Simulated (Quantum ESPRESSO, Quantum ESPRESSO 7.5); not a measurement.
## 1T-ZrSSe, 1 layer, stepped through biaxial strain

What law, if any, do the results for 1T-ZrSSe, 1 layer follow against biaxial strain?

Main program and level: Quantum ESPRESSO 7.5; plane-wave DFT, PBE, GBRV ultrasoft pseudopotentials.

## 1. The structure

The cell holds 3 atoms: 1 Se, 1 Zr and 1 S. Cell: a = 3.740 Å, b = 3.740 Å, c = 18.302 Å, α = 90.0°, β = 90.0°, γ = 120.0°. It derives from ZrSSe. Vacuum lies along c.

Set-up: Cell and atoms are first relaxed; each strained cell is then held and the atoms relax in it. A periodic run with 15 Å of vacuum in the starting cell and a dipole correction gives the vacuum levels, and bands follow along a path.

Members -2, -1, 0, 1 and 2 took the same steps and show in the table alone.

This sheet is a model structure: its symmetry is held, and its stability is not tested here.

## 2. Variable-cell relaxation of the reference

What the set-up leaves free in this member is relaxed.

The input, ref.relax.in:

```
&control
  prefix = 'ref.relax'
  outdir = './out'
  pseudo_dir = './pseudo'
  nstep = 80
  forc_conv_thr = 0.0004
  calculation = 'vc-relax'
  etot_conv_thr = 1e-06
/
&system
  ibrav = 0
  nat = 3
  ntyp = 3
  ecutwfc = 50
  ecutrho = 250
  occupations = 'smearing'
  smearing = 'fd'
  degauss = 0.004
/
&electrons
  conv_thr = 1e-09
  mixing_beta = 0.4
  electron_maxstep = 120
  mixing_mode = 'plain'
/
&ions
/
&cell
  cell_dofree = '2Dxy'
  press_conv_thr = 0.3
/
ATOMIC_SPECIES
  Se  78.9710  se_pbe_v1.uspp.F.UPF
  Zr  91.2240  zr_pbe_v1.uspp.F.UPF
  S   32.0600  s_pbe_v1.4.uspp.F.UPF
CELL_PARAMETERS angstrom
  3.74000000000000 0.00000000000000 0.00000000000000
  -1.87000000000000 3.23893501015380 0.00000000000000
  0.00000000000000 0.00000000000000 18.30225777998044
ATOMIC_POSITIONS crystal
  Se  0.666666666700 0.333333333300 0.409785507895
  Zr  0.000000000000 0.000000000000 0.506750633389
  S   0.333333333300 0.666666666700 0.590214492105
K_POINTS automatic
  12 12 1 0 0 0
```

Launch:

```bash
> OMP_NUM_THREADS=1 mpirun -n 4 pw.x -nk 4 -in ref.relax.in > ref.relax.out
```

The log of the run:

```text
Program PWSCF v.7.5 starts
[citation notice left out]

     Parallel version (MPI & OpenMP), running on       4 processor cores
     Number of MPI processes:                 4
     Threads/MPI process:                     1

     MPI processes distributed on     1 nodes
[...]
Current dimensions of program PWSCF are:
     Max number of different atomic species (ntypx) = 10
     Max number of k-points (npk) =  40000
     Max angular momentum in pseudopotentials (lmaxx) =  4
     Message from routine setup:
     using ibrav=0 with symmetry is DISCOURAGED, use correct ibrav instead

     K-points division:     npool     =       4
     Subspace diagonalization in iterative solution of the eigenvalue problem:
     a serial algorithm will be used

     G-vector sticks info
     --------------------
     sticks:   dense  smooth     PW     G-vecs:    dense   smooth      PW
     Sum         859     685    199                99757    71435   11407

     Using Slab Decomposition

     bravais-lattice index     =            0
     lattice parameter (alat)  =       7.0676  a.u.
     unit-cell volume          =    1496.1499 (a.u.)^3
     number of atoms/cell      =            3
     number of atomic types    =            3
     number of electrons       =        24.00
     number of Kohn-Sham states=           16
     kinetic-energy cutoff     =      50.0000  Ry
     charge density cutoff     =     250.0000  Ry
     scf convergence threshold =      1.0E-09
     mixing beta               =       0.4000
     number of iterations used =            8  plain     mixing
     energy convergence thresh.=      1.0E-06
     force convergence thresh. =      4.0E-04
     press convergence thresh. =      3.0E-01
     Exchange-correlation=  SLA  PW   PBX  PBC
                           (   1   4   3   4   0   0   0)
     nstep                     =           80

     celldm(1)=   7.067576  celldm(2)=   0.000000  celldm(3)=   0.000000
     celldm(4)=   0.000000  celldm(5)=   0.000000  celldm(6)=   0.000000

     crystal axes: (cart. coord. in units of alat)
               a(1) = (   1.000000   0.000000   0.000000 )
               a(2) = (  -0.500000   0.866025   0.000000 )
               a(3) = (   0.000000   0.000000   4.893652 )

     reciprocal axes: (cart. coord. in units 2 pi/alat)
               b(1) = (  1.000000  0.577350 -0.000000 )
               b(2) = (  0.000000  1.154701  0.000000 )
               b(3) = (  0.000000 -0.000000  0.204346 )

     PseudoPot. # 1 for Se read from file:
     ./pseudo/se_pbe_v1.uspp.F.UPF
     Pseudo is Ultrasoft + core correction, Zval =  6.0
     Generated by new atomic code, or converted to UPF format
     Using radial grid of  877 points,  6 beta functions with:
                l(1) =   0
                l(2) =   0
                l(3) =   1
                l(4) =   1
                l(5) =   2
                l(6) =   2
     Q(r) pseudized with  8 coefficients,  rinner =    1.300   1.300   1.300
                                                       1.300   1.300

     PseudoPot. # 2 for Zr read from file:
     ./pseudo/zr_pbe_v1.uspp.F.UPF
     Pseudo is Ultrasoft + core correction, Zval = 12.0
     Generated by new atomic code, or converted to UPF format
     Using radial grid of  887 points,  6 beta functions with:
                l(1) =   0
                l(2) =   0
                l(3) =   1
                l(4) =   1
                l(5) =   2
                l(6) =   2
     Q(r) pseudized with  6 coefficients,  rinner =    1.200   1.200   1.200
                                                       1.200   1.200

     PseudoPot. # 3 for S  read from file:
     ./pseudo/s_pbe_v1.4.uspp.F.UPF
     Pseudo is Ultrasoft + core correction, Zval =  6.0
     Generated by new atomic code, or converted to UPF format
     Using radial grid of  907 points,  6 beta functions with:
                l(1) =   0
                l(2) =   0
                l(3) =   1
                l(4) =   1
                l(5) =   2
                l(6) =   2
     Q(r) pseudized with  8 coefficients,  rinner =    1.300   1.300   1.300
                                                       1.300   1.300

     atomic species   valence    mass     pseudopotential
     Se                6.00    78.97100     Se( 1.00)
     Zr               12.00    91.22400     Zr( 1.00)
     S                 6.00    32.06000     S ( 1.00)

      6 Sym. Ops. (no inversion) found

   Cartesian axes

     site n.     atom                  positions (alat units)
         1        Se     tau(   1) = (   0.5000000   0.2886751   2.0053476  )
         2        Zr     tau(   2) = (   0.0000000   0.0000000   2.4798612  )
         3        S      tau(   3) = (  -0.0000000   0.5773503   2.8883042  )

     number of k points=    19  Fermi-Dirac smearing, width (Ry)=  0.0040
                       cart. coord. in units 2pi/alat
        k(    1) = (   0.0000000   0.0000000   0.0000000), wk =   0.0138889
        k(    2) = (   0.0000000   0.0962250   0.0000000), wk =   0.0833333
        k(    3) = (   0.0000000   0.1924501   0.0000000), wk =   0.0833333
        k(    4) = (   0.0000000   0.2886751   0.0000000), wk =   0.0833333
        k(    5) = (   0.0000000   0.3849002   0.0000000), wk =   0.0833333
        k(    6) = (   0.0000000   0.4811252   0.0000000), wk =   0.0833333
        k(    7) = (   0.0000000  -0.5773503   0.0000000), wk =   0.0416667
        k(    8) = (   0.0833333   0.1443376   0.0000000), wk =   0.0833333
        k(    9) = (   0.0833333   0.2405626   0.0000000), wk =   0.1666667
        k(   10) = (   0.0833333   0.3367877   0.0000000), wk =   0.1666667
[...]
k(   19) = (   0.3333333   0.5773503   0.0000000), wk =   0.0277778

     Dense  grid:    99757 G-vectors     FFT dimensions: (  36,  36, 180)

     Smooth grid:    71435 G-vectors     FFT dimensions: (  32,  32, 160)

     Estimated max dynamical RAM per process >     168.49 MB

     Estimated total dynamical RAM >     600.91 MB

     Initial potential from superposition of free atoms

     starting charge      23.9977, renormalised to      24.0000

     negative rho (up, down):  6.003E-02 0.000E+00
     Starting wfcs are   21 randomized atomic wfcs

     total cpu time spent up to now is        2.0 secs

     per-process dynamical memory:    84.1 Mb

     Self-consistent Calculation

     iteration #  1     ecut=    50.00 Ry     beta= 0.40
     Davidson diagonalization with overlap
     ethr =  1.00E-02,  avg # of iterations =  2.0

     Threshold (ethr) on eigenvalues was too large:
[...]
Energy error            =      5.3E-03 Ry
     Gradient error          =      4.1E-02 Ry/Bohr
     Cell gradient error     =      1.1E+01 kbar

     number of scf cycles    =   2
     number of bfgs steps    =   1

     enthalpy           old  =    -167.1621503965 Ry
     enthalpy           new  =    -167.1674232667 Ry

     CASE: enthalpy          _new < enthalpy          _old

     new trust radius        =       0.0565072707 bohr
     new conv_thr            =       0.0000000010 Ry

     new unit-cell volume =   1481.33769 a.u.^3 (   219.51160 Ang^3 )
     density =      1.53000 g/cm^3

CELL_PARAMETERS (angstrom)
   3.721440548   0.000000000   0.000000000
  -1.860720274   3.222862054   0.000000000
   0.000000000   0.000000000  18.302257780

ATOMIC_POSITIONS (crystal)
Se               0.6666666667        0.3333333333        0.4128648323
Zr               0.0000000000        0.0000000000        0.5067903954
S                0.3333333333        0.6666666667        0.5870954057

[...]
NEW-OLD atomic charge density approx. for the potential
     New effective cutoffs (rho, wfc):  252.38   50.50

     negative rho (up, down):  6.264E-02 0.000E+00

     total cpu time spent up to now is       48.4 secs

     per-process dynamical memory:    88.5 Mb

     Self-consistent Calculation

     iteration #  1     ecut=    50.00 Ry     beta= 0.40
     Davidson diagonalization with overlap
     ethr =  1.00E-06,  avg # of iterations =  7.4

     negative rho (up, down):  6.262E-02 0.000E+00

     total cpu time spent up to now is       51.2 secs

     total energy              =    -167.17136314 Ry
     estimated scf accuracy    <       0.00090102 Ry

[...]
iteration #  9     ecut=    50.00 Ry     beta= 0.40
[...]
negative rho (up, down):  6.266E-02 0.000E+00

[...]
End of self-consistent calculation

[...]
the Fermi energy is    -1.2076 ev

!    total energy              =    -167.17171728 Ry
     estimated scf accuracy    <          7.3E-10 Ry
     smearing contrib. (-TS)   =      -0.00002954 Ry
     internal energy E=F+TS    =    -167.17168775 Ry

     The total energy is F=E-TS. E is the sum of the following terms:
     one-electron contribution =    -591.29468356 Ry
     hartree contribution      =     296.15977859 Ry
     xc contribution           =     -55.84864104 Ry
     ewald contribution        =     183.81185827 Ry

     convergence has been achieved in   9 iterations

     negative rho (up, down):  6.266E-02 0.000E+00

     Forces acting on atoms (cartesian axes, Ry/au):

     atom    1 type  1   force =     0.00000000    0.00000000    0.02820187
     atom    2 type  2   force =     0.00000000    0.00000000   -0.00009801
     atom    3 type  3   force =     0.00000000    0.00000000   -0.02810386

     Total force =     0.039814     Total SCF correction =     0.000076

     Computing stress (Cartesian axis) and pressure

     negative rho (up, down):  6.266E-02 0.000E+00
          total   stress  (Ry/bohr**3)                   (kbar)     P=       -9.72
  -0.00004176  -0.00000000   0.00000000           -6.14       -0.00        0.00
  -0.00000000  -0.00004176   0.00000000           -0.00       -6.14        0.00
   0.00000000  -0.00000000  -0.00011470            0.00       -0.00      -16.87

     Energy error            =      4.3E-03 Ry
     Gradient error          =      2.8E-02 Ry/Bohr
     Cell gradient error     =      6.1E+00 kbar

     number of scf cycles    =   3
     number of bfgs steps    =   2

     enthalpy           old  =    -167.1674232667 Ry
     enthalpy           new  =    -167.1717172836 Ry

     CASE: enthalpy          _new < enthalpy          _old

     new trust radius        =       0.0847609061 bohr
     new conv_thr            =       0.0000000007 Ry

     new unit-cell volume =   1471.48629 a.u.^3 (   218.05177 Ang^3 )
     density =      1.54024 g/cm^3

CELL_PARAMETERS (angstrom)
   3.709045486   0.000000000   0.000000000
  -1.854522743   3.212127615   0.000000000
   0.000000000   0.000000000  18.302257780

ATOMIC_POSITIONS (crystal)
Se               0.6666666667        0.3333333333        0.4153155431
Zr               0.0000000000        0.0000000000        0.5067893012
S                0.3333333333        0.6666666667        0.5846457891

[...]
NEW-OLD atomic charge density approx. for the potential
     New effective cutoffs (rho, wfc):  254.07   50.83

     negative rho (up, down):  6.267E-02 0.000E+00

     total cpu time spent up to now is       67.6 secs

     per-process dynamical memory:    88.5 Mb

[...]
!    total energy              =    -167.17504118 Ry
[...]
Total force =     0.012407     Total SCF correction =     0.000051
[...]
number of bfgs steps    =   3
[...]
new trust radius        =       0.0340657056 bohr
[...]
!    total energy              =    -167.17534554 Ry
[...]
Total force =     0.001505     Total SCF correction =     0.000034
[...]
number of bfgs steps    =   4
[...]
new trust radius        =       0.0048735515 bohr
[...]
!    total energy              =    -167.17540023 Ry
[...]
Total force =     0.000970     Total SCF correction =     0.000009
[...]
number of bfgs steps    =   5
[...]
WARNING: bfgs curvature condition failed, Theta= 0.881
     new trust radius        =       0.0053609066 bohr
[...]
!    total energy              =    -167.17545342 Ry
[...]
Total force =     0.000753     Total SCF correction =     0.000008
[...]
number of bfgs steps    =   6
[...]
new trust radius        =       0.0080413600 bohr
[...]
!    total energy              =    -167.17552353 Ry
[...]
Total force =     0.000631     Total SCF correction =     0.000016
[...]
number of bfgs steps    =   7
[...]
new trust radius        =       0.0120620399 bohr
[...]
!    total energy              =    -167.17560893 Ry
[...]
Total force =     0.000486     Total SCF correction =     0.000001
[...]
number of bfgs steps    =   8
[...]
new trust radius        =       0.0180930599 bohr
[...]
!    total energy              =    -167.17569325 Ry
[...]
Total force =     0.000274     Total SCF correction =     0.000003
[...]
number of bfgs steps    =   9
[...]
new trust radius        =       0.0201933862 bohr
[...]
!    total energy              =    -167.17572625 Ry
[...]
Total force =     0.000053     Total SCF correction =     0.000002
[...]
number of bfgs steps    =  10
[...]
new trust radius        =       0.0003261017 bohr
[...]
Self-consistent Calculation

     iteration #  1     ecut=    50.00 Ry     beta= 0.40
     Davidson diagonalization with overlap
     ethr =  1.00E-06,  avg # of iterations =  2.0

     Threshold (ethr) on eigenvalues was too large:
     Diagonalizing with lowered threshold

     Davidson diagonalization with overlap
     ethr =  7.81E-11,  avg # of iterations =  4.0

     negative rho (up, down):  6.278E-02 0.000E+00

     total cpu time spent up to now is      230.6 secs

     total energy              =    -167.17572626 Ry
     estimated scf accuracy    <          4.8E-09 Ry

     iteration #  2     ecut=    50.00 Ry     beta= 0.40
[...]
[key lines of the parts left out:]
the Fermi energy is    -1.2286 ev
```

Wall time 4.6 min (4 MPI ranks of Arm Neoverse V1, shared host); peak memory 0.75 GiB; 18 min of CPU time.

Relaxation path:

```
step  energy less that of the first step (eV)  largest force (eV/Å)  volume (Å³)
   1                                   0.0000                1.3208       221.71
   2                                  -0.0717                1.0414       220.62
   3                                  -0.1302                0.7251       219.51
   4                                  -0.1754                0.2269       218.05
   5                                  -0.1795                0.0281       217.78
   6                                  -0.1803                0.0187       218.06
   7                                  -0.1810                0.0149       218.36
   8                                  -0.1820                0.0128       218.82
   9                                  -0.1831                0.0100       219.51
  10                                  -0.1843                0.0057       220.54
  11                                  -0.1847                0.0011       221.70
  12                                  -0.1847                0.0006       221.71
  13                                  -0.1847                0.0006       221.71
```

```
cell as run  before  after  change
      a (Å)   3.740  3.740  +0.0 %
      b (Å)   3.740  3.740  +0.0 %
```

The atoms that moved most (Å, along periodic axes as changes of fractional coordinates times the final cell, across vacuum about the mean position):

```csv
atom,dx,dy,dz,length
S3,0.000,0.000,-0.138,0.138
Se1,0.000,0.000,0.137,0.137
```

Final coordinates:

```xyz
3
Lattice="3.7401 0.0000 0.0000 -1.8700 3.2390 0.0000 0.0000 0.0000 18.3023" Properties=species:S:1:pos:R:3
Se    1.8700    1.0797    7.6366
Zr    0.0000    0.0000    9.2763
S     0.0000    2.1593   10.6639
```

 The last row is no step: it is a fresh SCF in the final cell with a new plane-wave basis, +0 meV from the row before.

Read from the output:

- free energy: -2274.5416 eV
- Fermi energy: -1.229 eV

[end of part 1 of 7]

[Logs are printed without paths, hosts, clocks, repeated set-up lines and the standing remarks that a program may print on its own settings, such as how far it seeks lower states.]

[Hosts, paths, dates, database ids (printed as entryN), source tags and the programs' standing remarks are cut or masked in the printed files.]

[Maps of the electrostatic potential energy from the unnamed code leave out the sawtooth potential of an applied field or a dipole correction, so their vacuum need not be flat; planar profiles and work functions include it.]
